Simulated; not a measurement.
# Y chain started as a zigzag: one chain at several levels of theory

Wanted: the relaxed geometry and the open channels of the Y chain started as a zigzag, by several methods.

Calculated with an electronic-structure code; DFT PBE, plane waves, PAW; relaxation of a chain's period, in the first sound run; inputs show where later runs differ.

### 1. The structure

The cell holds 2 atoms: 2 Y. Its edges and angles: a = 13.500 Å, b = 12.000 Å, c = 6.375 Å, α = 90.0°, β = 90.0°, γ = 90.0°. Vacuum lies along a and b. The structure's axis is c.

Structure file:

```cif
data_structure
_symmetry_space_group_name_H-M 'P 1'
_symmetry_Int_Tables_number 1
_cell_length_a 13.5000
_cell_length_b 12.0000
_cell_length_c 6.3749
_cell_angle_alpha 90.000
_cell_angle_beta 90.000
_cell_angle_gamma 90.000
_cell_volume 1032.73
loop_
_atom_site_label
_atom_site_type_symbol
_atom_site_fract_x
_atom_site_fract_y
_atom_site_fract_z
_atom_site_occupancy
Y1 Y 0.43723 0.50000 0.00000 1
Y2 Y 0.56277 0.50000 0.50000 1
```

### 2. The relaxed wire, level PBE, cutoff 420 eV

Band widths follow the bond lengths, so the chain is relaxed first. The atoms and the third cell vector are free; the box across stays fixed as vacuum. Moments are seeded so that a magnetic state can form if it lies lower. A Fermi-Dirac smearing is set since the result may be a metal. The pressure printed is a third of the stress's trace over the whole box, vacuum included; only the stress along the axis is relaxed.

Input file input.yaml:

```yaml
crystal:
  lattice:
    - [13.5, 0.0, 0.0]
    - [0.0, 12.0, 0.0]
    - [0.0, 0.0, 6.3748816204]
  atoms:
    - { symbol: "Y", position: [0.437229913, 0.5, 0.0], spin: 1.0 }
    - { symbol: "Y", position: [0.562770087, 0.5, 0.5], spin: 1.0 }
magnetization:
  spin_polarized: true
kpoints:
  mp_grid: { grid: [1, 1, 13] }
scf:
  occupations: { method: fermi_dirac, width: 0.05 }
hamiltonian:
  xc: pbe
relax:
  cell: { fix: [a, b, alpha, beta, gamma] }
  max_steps: 60
```

The run is started by

```console
$ dft run input.yaml --threads 8 --pin off --max-ram 16384MiB --backend cpu --events-out ev --progress --plain --runs-dir out
```

Numbers of over 12 decimals in the logs are rounded to 6 here.

Log:

```text
Engine: dft, aarch64-unknown-linux-gnu
Pseudopotentials: kind: paw
Pseudopotential: Y, paw, valence charge 11, recommended cutoff 420 eV (normal), Y.paw
Functional definition: PBE
  parameter kappa = 0.804
  parameter beta = 0.066725
  exchange = pbe_x(kappa = kappa, mu = beta*pi^2/3)
  correlation = pbe_c(beta = beta)
Crystal: 2 atoms, lattice volume = 1032.731 Å³
Basis set: ecut = 420 eV, 20161 PW (Γ), exchange–correlation on 192×162×90 points (8 copies of the dense FFT grid, shifted against one another)
Bands: 16, of which v1, the nominal top of the filled ones, is band 11 counted from 1 (10 counted from 0)
Symmetry: 8 space group operations
Space group: Pmma (ITA 51), of the structure as read, at distance tolerance 1.0e-4 Å
Magnetic group: BNS 51.289 (UNI 387), of the structure as read, at distance tolerance 1.0e-4 Å
k-points: 7 of 13
Non-local potential: Y, projectors of the file, l = 0: 3, l = 1: 2, l = 2: 2, l = 3: 1
PAW form: soft (Blöchl's): semilocal exchange-correlation on the pseudo side does not see the compensation charge
PAW one-centre angular grid: Y, 590 points (default); XC on 64 Gauss nodes
Initial density: superposition of atomic densities (neutral atoms: chi_scale 0, normalization atom)
Starting moments: Σ|m| = 2 μB on 2 of 2 sites
Initial wavefunctions: pseudopotential atomic-orbital guess
Functional: x = pbe(κ = 0.804, μ = 0.219515), c = pbe(β = 0.066725)
SCF iter   1: F=—  HF=-7691.468423 eV  |F-HF|=—  |Δ(HF+E_count)|=         —  Δρ=6.03e-3 (↑6.03e-3 ↓3.28e-3)  dr2=2.80e0  dr2_m=4.33e-2  M=2.608 μB ∫|m|=2.608 μB  β_m=0.30  ethr=3.10e-3  ⟨swp⟩=7.6  Hψ=1243  notcnv=0
Mixer restart at iter 1: flushing history
preconditioner: auto → LDOS  [metal: Δε(μ)=0.039 eV  Ē_g=1.490 eV  σ=0.050 eV  W_gap=0.19  n_scr=48 (ndim 8)  ℏωp=2.8 eV  f_vac=0.722  D(μ)=6.83/eV (n_scr^D=22)]
spin=Collinear: LDOS preconditioning applied to the charge; magnetization (m = ρ↑ − ρ↓) channel mixes plain (no charge-response kernel on spin).
SCF iter   2: F=—  HF=-7691.246291 eV  |F-HF|=—  |Δ(HF+E_count)|=   2.22e-1  Δρ=4.46e-3 (↑4.46e-3 ↓2.20e-3)  dr2=1.47e0  dr2_m=2.68e-2  M=2.766 μB ∫|m|=2.766 μB  β_m=0.65  ethr=3.10e-3  ⟨swp⟩=1.5  Hψ=361  notcnv=0
SCF iter   3: F=—  HF=-7691.102140 eV  |F-HF|=—  |Δ(HF+E_count)|=   1.44e-1  Δρ=8.13e-4 (↑8.13e-4 ↓6.08e-4)  dr2=1.50e-2  dr2_m=7.00e-4  M=3.091 μB ∫|m|=3.092 μB  β_m=0.75  ethr=3.10e-3  ⟨swp⟩=3.4  Hψ=407  notcnv=0
SCF iter   4: F=—  HF=-7691.121943 eV  |F-HF|=—  |Δ(HF+E_count)|=         —  Δρ=3.15e-4 (↑3.15e-4 ↓1.74e-4)  dr2=4.89e-3  dr2_m=1.75e-4  M=3.124 μB ∫|m|=3.125 μB  β_m=0.75  ethr=6.81e-5  ⟨swp⟩=2.9  Hψ=455  notcnv=0
SCF iter   5: F=—  HF=-7691.124163 eV  |F-HF|=—  |Δ(HF+E_count)|=   2.22e-3  Δρ=1.07e-4 (↑1.07e-4 ↓8.80e-5)  dr2=7.51e-4  dr2_m=2.98e-5  M=3.150 μB ∫|m|=3.151 μB  β_m=0.87  ethr=2.22e-5  ⟨swp⟩=2.0  Hψ=290  notcnv=0
SCF iter   6: F=—  HF=-7691.124949 eV  |F-HF|=—  |Δ(HF+E_count)|=   7.86e-4  Δρ=6.47e-5 (↑6.47e-5 ↓2.63e-5)  dr2=1.33e-4  dr2_m=1.54e-5  M=3.166 μB ∫|m|=3.167 μB  β_m=0.94  ethr=3.41e-6  ⟨swp⟩=2.5  Hψ=358  notcnv=0
SCF iter   7: F=—  HF=-7691.125052 eV  |F-HF|=—  |Δ(HF+E_count)|=   1.03e-4  Δρ=3.28e-5 (↑3.28e-5 ↓2.21e-5)  dr2=1.24e-5  dr2_m=4.72e-6  M=3.167 μB ∫|m|=3.168 μB  β_m=0.97  ethr=6.04e-7  ⟨swp⟩=2.4  Hψ=373  notcnv=0
SCF iter   8: F=—  HF=-7691.125108 eV  |F-HF|=—  |Δ(HF+E_count)|=   5.66e-5  Δρ=1.84e-5 (↑1.84e-5 ↓1.22e-5)  dr2=5.02e-6  dr2_m=1.89e-6  M=3.168 μB ∫|m|=3.169 μB  β_m=0.98  ethr=5.63e-8  ⟨swp⟩=2.8  Hψ=440  notcnv=0
SCF iter   9: F=—  HF=-7691.125133 eV  |F-HF|=—  |Δ(HF+E_count)|=   2.51e-5  Δρ=7.62e-6 (↑7.62e-6 ↓5.37e-6)  dr2=2.02e-7  dr2_m=3.63e-7  M=3.169 μB ∫|m|=3.170 μB  β_m=0.99  ethr=2.28e-8  ⟨swp⟩=2.9  Hψ=435  notcnv=0
SCF iter  10: F=—  HF=-7691.125138 eV  |F-HF|=—  |Δ(HF+E_count)|=   4.19e-6  Δρ=2.52e-6 (↑2.52e-6 ↓1.62e-6)  dr2=3.90e-8  dr2_m=3.57e-8  M=3.169 μB ∫|m|=3.170 μB  β_m=1.00  ethr=9.19e-10  ⟨swp⟩=3.7  Hψ=499  notcnv=0
SCF iter  11: F=—  HF=-7691.125138 eV  |F-HF|=—  |Δ(HF+E_count)|=   2.83e-7  Δρ=6.27e-7 (↑6.27e-7 ↓4.03e-7)  dr2=7.18e-9  dr2_m=1.71e-9  M=3.169 μB ∫|m|=3.170 μB  β_m=1.00  ethr=1.77e-10  ⟨swp⟩=3.0  Hψ=448  notcnv=0
SCF iter  12: F=-7691.125138 eV  HF=-7691.125138 eV  |F-HF|=9.01e-10  |Δ(HF+E_count)|=   1.46e-8  Δρ=2.84e-7 (↑2.84e-7 ↓1.48e-7)  dr2=1.70e-9  dr2_m=3.10e-10  M=3.169 μB ∫|m|=3.170 μB  ethr=3.26e-11  ⟨swp⟩=1.6  Hψ=790  notcnv=0
SCF 1 converged in 12 iterations: F = -7691.125138 eV  dr2 = 1.70e-9
  greatest PAW one-centre occupation: 0.994 electrons in one spin orbital (limit 2), on the Y atom at site 1 (counted from 0), in its partial waves of l = 0
relax step   1: F+E_penalty+E_count = -7691.12513783 eV  Δ(F+E_penalty+E_count) = +0.000e0 eV  max|allowed force component| = 5.635e-1 eV/Å  Δτ_max = 0.0000 Å  P = -0.262 GPa  Ω = 1032.731 Å³  fix = [a, b, alpha, beta, gamma]  reactions: a -0.148, b -0.001 GPa  (12 SCF iters, dr2 threshold 1.00e-7 eV, accepted)
Crystal: 2 atoms, lattice volume = 1017.314 Å³
Basis set: ecut = 420 eV, 19893 PW (Γ), exchange–correlation on 192×162×90 points (8 copies of the dense FFT grid, shifted against one another)
Initial density: handed on by an earlier stage of this run
Starting moments: Σ|m| = 2 μB on 2 of 2 sites; this step starts from the density that it was given
Initial wavefunctions: those handed on with the density
iter 1 solved again at ethr=1.24e-4 eV; its pass at ethr=3.10e-3 eV (dr2=2.73e-2 eV) is discarded
SCF iter   1: F=—  HF=-7691.269666 eV  |F-HF|=—  |Δ(HF+E_count)|=         —  Δρ=1.48e-3 (↑1.48e-3 ↓1.07e-3)  dr2=2.76e-2  dr2_m=1.16e-2  M=3.283 μB ∫|m|=3.283 μB  β_m=0.30  ethr=1.24e-4  ⟨swp⟩=1.4  Hψ=1623  notcnv=0
preconditioner: auto → LDOS  [metal: Δε(μ)=0.055 eV  Ē_g=1.522 eV  σ=0.050 eV  W_gap=0.27  n_scr=48 (ndim 8)  ℏωp=2.9 eV  f_vac=0.742  D(μ)=4.60/eV (n_scr^D=8)]
spin=Collinear: LDOS preconditioning applied to the charge; magnetization (m = ρ↑ − ρ↓) channel mixes plain (no charge-response kernel on spin).
SCF iter   2: F=—  HF=-7691.274905 eV  |F-HF|=—  |Δ(HF+E_count)|=   5.24e-3  Δρ=1.08e-3 (↑1.08e-3 ↓7.61e-4)  dr2=1.15e-2  dr2_m=6.46e-3  M=3.298 μB ∫|m|=3.298 μB  β_m=0.62  ethr=1.24e-4  ⟨swp⟩=1.3  Hψ=230  notcnv=0
SCF iter   3: F=—  HF=-7691.283305 eV  |F-HF|=—  |Δ(HF+E_count)|=   8.40e-3  Δρ=1.82e-4 (↑1.82e-4 ↓1.42e-4)  dr2=6.25e-4  dr2_m=1.81e-4  M=3.332 μB ∫|m|=3.333 μB  β_m=0.79  ethr=5.23e-5  ⟨swp⟩=2.6  Hψ=425  notcnv=0
[...]
relax step  12: F+E_penalty+E_count = -7692.74348536 eV  Δ(F+E_penalty+E_count) = -3.582e-1 eV  max|allowed force component| = 2.220e-1 eV/Å  Δτ_max = 0.0778 Å  P = -0.445 GPa  Ω = 677.863 Å³  energy of the carried Pulay correction = +4.625e-4 eV  fix = [a, b, alpha, beta, gamma]  reactions: a -0.125, b +0.000 GPa  (10 SCF iters, dr2 threshold 2.00e-7 eV, accepted)
relax step  13: F+E_penalty+E_count = -7693.03537337 eV  Δ(F+E_penalty+E_count) = -2.919e-1 eV  max|allowed force component| = 6.708e-1 eV/Å  Δτ_max = 0.0657 Å  P = -0.102 GPa  Ω = 627.469 Å³  energy of the carried Pulay correction = +5.442e-4 eV  fix = [a, b, alpha, beta, gamma]  reactions: a +0.440, b +0.000 GPa  (9 SCF iters, dr2 threshold 2.00e-7 eV, accepted)
relax step  14: F+E_penalty+E_count = -7693.19678818 eV  Δ(F+E_penalty+E_count) = -1.614e-1 eV  max|allowed force component| = 6.778e-1 eV/Å  Δτ_max = 0.2000 Å  P = -0.373 GPa  Ω = 584.969 Å³  energy of the carried Pulay correction = +6.169e-4 eV  fix = [a, b, alpha, beta, gamma]  reactions: a -0.520, b +0.000 GPa  (9 SCF iters, dr2 threshold 2.00e-7 eV, accepted)
relax step  15: F+E_penalty+E_count = -7693.29798231 eV  Δ(F+E_penalty+E_count) = -1.012e-1 eV  max|allowed force component| = 9.277e-2 eV/Å  Δτ_max = 0.0796 Å  P = +0.144 GPa  Ω = 535.761 Å³  energy of the carried Pulay correction = +7.059e-4 eV  fix = [a, b, alpha, beta, gamma]  reactions: a +0.093, b -0.002 GPa  (9 SCF iters, dr2 threshold 2.00e-7 eV, accepted)
relax step  16: F+E_penalty+E_count = -7693.31177332 eV  Δ(F+E_penalty+E_count) = -1.379e-2 eV  max|allowed force component| = 2.114e-2 eV/Å  Δτ_max = 0.0014 Å  P = +0.055 GPa  Ω = 545.176 Å³  energy of the carried Pulay correction = +6.884e-4 eV  fix = [a, b, alpha, beta, gamma]  reactions: a +0.034, b -0.001 GPa  (9 SCF iters, dr2 threshold 2.00e-7 eV, accepted)
relax step  17: F+E_penalty+E_count = -7693.31467937 eV  Δ(F+E_penalty+E_count) = -2.906e-3 eV  max|allowed force component| = 2.678e-3 eV/Å  Δτ_max = 0.0023 Å  P = +0.009 GPa  Ω = 552.081 Å³  energy of the carried Pulay correction = +6.758e-4 eV  fix = [a, b, alpha, beta, gamma]  reactions: a +0.019, b -0.001 GPa  (8 SCF iters, dr2 threshold 4.32e-8 eV, accepted)
Basis set: ecut = 420 eV, 10843 PW (Γ), exchange–correlation on 192×162×48 points (8 copies of the dense FFT grid, shifted against one another)
Initial wavefunctions: pseudopotential atomic-orbital guess (no wavefunctions were taken with the density)
iter 1 solved again at ethr=4.92e-7 eV; its pass at ethr=3.10e-3 eV (dr2=1.08e-4 eV) is discarded
SCF iter   1: F=—  HF=-7693.314331 eV  |F-HF|=—  |Δ(HF+E_count)|=         —  Δρ=1.12e-5 (↑1.12e-5 ↓9.62e-6)  dr2=1.90e-7  dr2_m=4.59e-8  M=1.981 μB ∫|m|=2.039 μB  β_m=0.65  ethr=4.92e-7  ⟨swp⟩=4.0  Hψ=1973  notcnv=0
preconditioner: auto → LDOS  [metal: Δε(μ)=0.074 eV  Ē_g=1.859 eV  σ=0.050 eV  W_gap=0.34  n_scr=20 (ndim 8)  ℏωp=3.9 eV  f_vac=0.696  D(μ)=3.42/eV (n_scr^D=12)]
spin=Collinear: LDOS preconditioning applied to the charge; magnetization (m = ρ↑ − ρ↓) channel mixes plain (no charge-response kernel on spin).
SCF iter   2: F=—  HF=-7693.314410 eV  |F-HF|=—  |Δ(HF+E_count)|=   7.89e-5  Δρ=3.94e-6 (↑3.94e-6 ↓3.36e-6)  dr2=2.72e-8  dr2_m=6.38e-9  M=1.981 μB ∫|m|=2.039 μB  β_m=0.64  ethr=8.65e-10  ⟨swp⟩=2.4  Hψ=430  notcnv=0
SCF iter   3: F=—  HF=-7693.314410 eV  |F-HF|=—  |Δ(HF+E_count)|=   1.21e-7  Δρ=3.36e-7 (↑3.36e-7 ↓2.84e-7)  dr2=1.24e-9  dr2_m=9.41e-11  M=1.981 μB ∫|m|=2.039 μB  β_m=0.78  ethr=1.24e-10  ⟨swp⟩=2.8  Hψ=427  notcnv=0
SCF iter   4: F=—  HF=-7693.314410 eV  |F-HF|=—  |Δ(HF+E_count)|=   1.20e-8  Δρ=1.05e-7 (↑1.05e-7 ↓7.60e-8)  dr2=1.08e-10  dr2_m=2.06e-11  M=1.981 μB ∫|m|=2.039 μB  β_m=0.82  ethr=5.65e-12  ⟨swp⟩=4.2  Hψ=478  notcnv=0
SCF iter   5: F=—  HF=-7693.314410 eV  |F-HF|=—  |Δ(HF+E_count)|=   9.04e-9  Δρ=4.39e-8 (↑4.32e-8 ↓4.39e-8)  dr2=4.23e-11  dr2_m=6.18e-12  M=1.981 μB ∫|m|=2.039 μB  β_m=0.89  ethr=1.00e-12  ⟨swp⟩=4.1  Hψ=459  notcnv=0
SCF iter   6: F=-7693.314410 eV  HF=-7693.314410 eV  |F-HF|=2.18e-11  |Δ(HF+E_count)|=   2.93e-9  Δρ=2.07e-8 (↑2.07e-8 ↓2.01e-8)  dr2=4.64e-12  dr2_m=1.56e-12  M=1.981 μB ∫|m|=2.039 μB  ethr=1.00e-12  ⟨swp⟩=7.9  Hψ=1065  notcnv=0
SCF 18 converged in 6 iterations: F = -7693.314410 eV  dr2 = 4.64e-12
relax step  18: F+E_penalty+E_count = -7693.31441047 eV  Δ(F+E_penalty+E_count) = +2.689e-4 eV  max|allowed force component| = 2.731e-3 eV/Å  Δτ_max = 0.0000 Å  P = +0.009 GPa  Ω = 552.081 Å³  fix = [a, b, alpha, beta, gamma]  reactions: a +0.019, b -0.001 GPa  stress off target by 9.81e-3 GPa on what of the cell is left free  SCF on the basis re-selected at this cell (its energy is not comparable with the rows above)  (6 SCF iters)
basis re-selected at this cell: Δ(F+E_penalty+E_count) = +2.689e-4 eV, ΔP = -0.000 GPa vs the last step (what re-selecting the basis moved, of the pressure what is left beyond the Pulay correction that the steps carried, after the strain that the cell walked since its last selection, with what the two solves' SCF thresholds leave and, on support functions, any second-order correction that the steps lacked; it is no measure of the basis error at this ecutwfc). The dense FFT grid was sized anew with the basis: this SCF ran on 96×81×24 points, the steps before it on 96×81×45, so part of this shift can come from that change (see relax.cell in the input reference). [rest of the remark cut]
an SCF from antiferromagnetic starting moments (-1.00, 1.00 Bohr magnetons, atom by atom) was not made, so that it is not known whether that order lies lower: the deck asks for what bars it, or types moments that do (magnetization.spin_polarized, in the input reference, names some of the keys), or the run goes by scf.lower_state_search: light, the default, which as a rule tries one only behind a close that has lost a [...]
SCF converged after 6 iterations
Magnetization: 1.9806 μB (11.9903 up, 10.0097 down)
Absolute magnetization: 2.0403 μB (∫|ρ↑−ρ↓|, with the PAW one-centre terms)
Spin contamination: 0.0432 ħ² per cell (⟨S²⟩ above its minimum at these occupations)
Per-site moments (μB) at R_I (Å): [(0.425764, 1.330968), (0.425764, 1.330968)]
Free energy (F): -7693.314410 eV
Harris-Foulkes:  -7693.314410 eV  (|F-HF|=2.18e-11)
Internal energy: -7693.286346 eV  (E = F + TS)
E sigma→0 (E₀):  -7693.300378 eV
Entropy (-TS):   -0.028064 eV (-14.032 meV/atom)
Fermi energy:    -1.318412 eV
--- Per-component energies (eV) ---
  E_band       = -490.071757
  E_kinetic    = 607.303703
  E_local      = -4490.153099  (includes V_loc(G=0)·N_el)
  E_nonlocal   = 101.862259
  E_hartree    = 1895.358388
  E_xc         = -342.766784
  E_vxc        = -392.892707  (∫ρ·V_xc dr)
  E_paw        = -5650.974259  (= ΣΔE_a)
  E_vpaw       = -106.908625  (= ΣTr[D̂ρ^β])
  E_aug_tail   = 0.000006  (compensation charges beyond the density's cutoff)
  E_ewald      = 186.083440
  E_smearing   = -0.028064  (= −TS)
  E_closure    = -0.000000  (closes the sum)
  Σ components = -7693.314410   (vs F -7693.314410, Δ=0.00e0)
--- Forces (eV/Å), atoms counted from 1 ---
  atom   1  Y     -0.00273107     0.00000000     0.00000000
  atom   2  Y      0.00273107     0.00000000     0.00000000
  max |Σ_I F_I| component: 0.00e0 eV/Å
--- Stress (GPa, compression-positive) ---
        0.019190       0.000000       0.000000
        0.000000      -0.000942       0.000000
        0.000000       0.000000       0.009814
  P = ⅓ Tr σ = 0.0094 GPa (0.094 kbar)
--- Relaxed structure (17 steps of the walk, 17 accepted, 1 SCFs on fresh bases) ---
  F+E_penalty+E_count = -7693.31441047 eV   max|allowed force component| = 2.731e-3 eV/Å   (the final SCF, on the basis selected at the relaxed cell)
  cell:  # Å, volume = 552.0813 Å³
    - [13.5, 0.0, 0.0]
    - [0.0, 12.0, 0.0]
    - [0.0, 0.0, 3.407909]
  atoms:
    - { symbol: Y, position: [0.398520, 0.5, 0.0] }
    - { symbol: Y, position: [0.601480, 0.5, 0.5] }
```

Elapsed: 62 s, on 8 threads of Arm Neoverse V1, shared host; peak memory 1.4 GiB.

The steps of the relaxation:

```csv
step,energy less that of the first step (eV),largest force component (eV/Å),pressure (GPa),volume (Å³)
1,0.0000,0.5635,-0.26,1032.73
2,-0.1588,0.4287,-0.22,1017.31
3,-0.3363,0.0151,-0.10,985.61
4,-0.3685,0.1819,-0.02,957.06
5,-0.4044,0.1147,0.01,921.97
6,-0.4122,0.0408,0.00,911.59
7,-0.4163,0.0276,0.00,896.51
8,-0.4415,0.2880,0.00,867.14
9,-0.6155,0.1357,-0.20,830.15
10,-0.9346,0.0691,-0.35,778.51
11,-1.2601,0.0474,-0.39,728.19
12,-1.6183,0.2220,-0.44,677.86
13,-1.9102,0.6708,-0.10,627.47
14,-2.0716,0.6778,-0.37,584.97
15,-2.1728,0.0928,0.14,535.76
16,-2.1866,0.0211,0.05,545.18
17,-2.1895,0.0027,0.01,552.08
18*,-2.1893,0.0027,0.01,552.08
```

Relaxation steps marked * repeat the geometry before them on a plane-wave basis chosen anew for their cell, so energy and pressure can jump there.

The run keeps the 8 symmetry operations that it works with, so distortions that break them were not tested.

```csv
cell as run,before,after,change
c (Å),6.375,3.408,-46.5 %
```

The atoms that moved most (Å, along periodic axes as changes of fractional coordinates times the final cell, across vacuum about the mean position):

```csv
atom,dx,dy,dz,length
Y1,-0.523,0.000,0.000,0.523
Y2,0.523,0.000,0.000,0.523
```

Final coordinates:

```xyz
2
Lattice="13.5000 0.0000 0.0000 0.0000 12.0000 0.0000 0.0000 0.0000 3.4079" Properties=species:S:1:pos:R:3
Y     5.3800    6.0000    0.0000
Y     8.1200    6.0000    1.7040
```

This step gave:

- energy at zero smearing: -7693.3004 eV
- total moment: 1.981 μB
- absolute moment: 2.040 μB
- cell length along the wire: 3.408 Å

Site moment by atom:

```csv
atom,site moment (μB)
Y1,0.426
Y2,0.426
```

The cell's length comes to 3.408 Å with an absolute moment of 2.04 μB a cell. That is -47 % against the start, more than a small adjustment.

The cell shrank by 46.5 % in its periodic edges. From the first step to the last the energy fell by 2.189 eV, across changes of basis, and the largest move was 0.52 Å (Y1 and 1 other atom alike).

[end of part 1 of 4]

[Logs are printed without paths, hosts, clocks, repeated set-up lines and the standing remarks that a program may print on its own settings, such as how far it seeks lower states.]

[Hosts, paths, dates, database ids (printed as entryN), source tags and the programs' standing remarks are cut or masked in the printed files.]
